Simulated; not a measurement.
# Gate voltage at the highest density: 1T-SnS2 monolayer

A layer charged from two gates alike needs a voltage that grows with the carrier density; the slope is e over the total capacitance.

Set-up. Plane waves with PAW datasets (the program's set soft_2), PBE-D3(BJ); isolated slab, charged sheets 4 Å from the outer atoms behind model barriers, atoms held, Fermi-Dirac smearing of 0.02585 eV. The voltage is that of the gates (their mean) against the layer's Fermi level, from the uncharged case, which has a gap of 1.57 eV.

| run | added electrons (10¹³ per cm²) | gate voltage (V) |
| --- | --- | --- |
| run 1 | 1.00 | 1.04 |
| run 2 | 3.00 | 1.64 |
| run 3 | 10.00 | ? |

Q: Estimate the withheld value from the rows shown.

Two rows fix a line: slope = (1.64 − 1.04) / (3.00 − 1.00) = 0.3000, intercept 0.7400. The capacitance is 1.602/0.3000 = 5.34 µF/cm², against 4.43 µF/cm² for plates 4 Å apart in vacuum on both sides; it is the larger, as where the added charge has its centre outside the outer atoms (not examined here). The intercept is mostly the shift of the Fermi level from inside the gap to the band edge. At 10.00 it gives 0.3000 × 10.00 + 0.7400 = 3.74 V, beyond the rows fitted. Rounding of the rows alone allows about ±0.040 V there; two rows can't show whether the line holds.

The run itself gives 3.67 V: a miss of −0.07 V, or 1.9 % of the value. The capacitance rises a little towards the highest density.

Caveats: The gates are model sheets, not atoms, and low densities sample few k-points.

Measured cost of this study's runs, whether or not they are used above (PBE-D3(BJ), SnS2, 3 atoms, cutoff 420 eV), all on 4 threads of Arm Neoverse V2, shared host:

| run | charge | k-mesh | wall time |
| --- | --- | --- | --- |
| cell relaxation | 0 | 12×12×1 | 17 s |
| SCF, bands and DOS | 0 | 48×48×1 | 50 s |
| SCF and bands | -0.011638 | 48×48×1 | 55 s |
| SCF and bands | +0.011638 | 48×48×1 | 51 s |
| SCF and bands | -0.034912 | 48×48×1 | 55 s |
| SCF and bands | +0.034912 | 48×48×1 | 57 s |
| SCF, bands and DOS | -0.116372 | 48×48×1 | 62 s |
| SCF, bands and DOS | +0.116372 | 48×48×1 | 60 s |
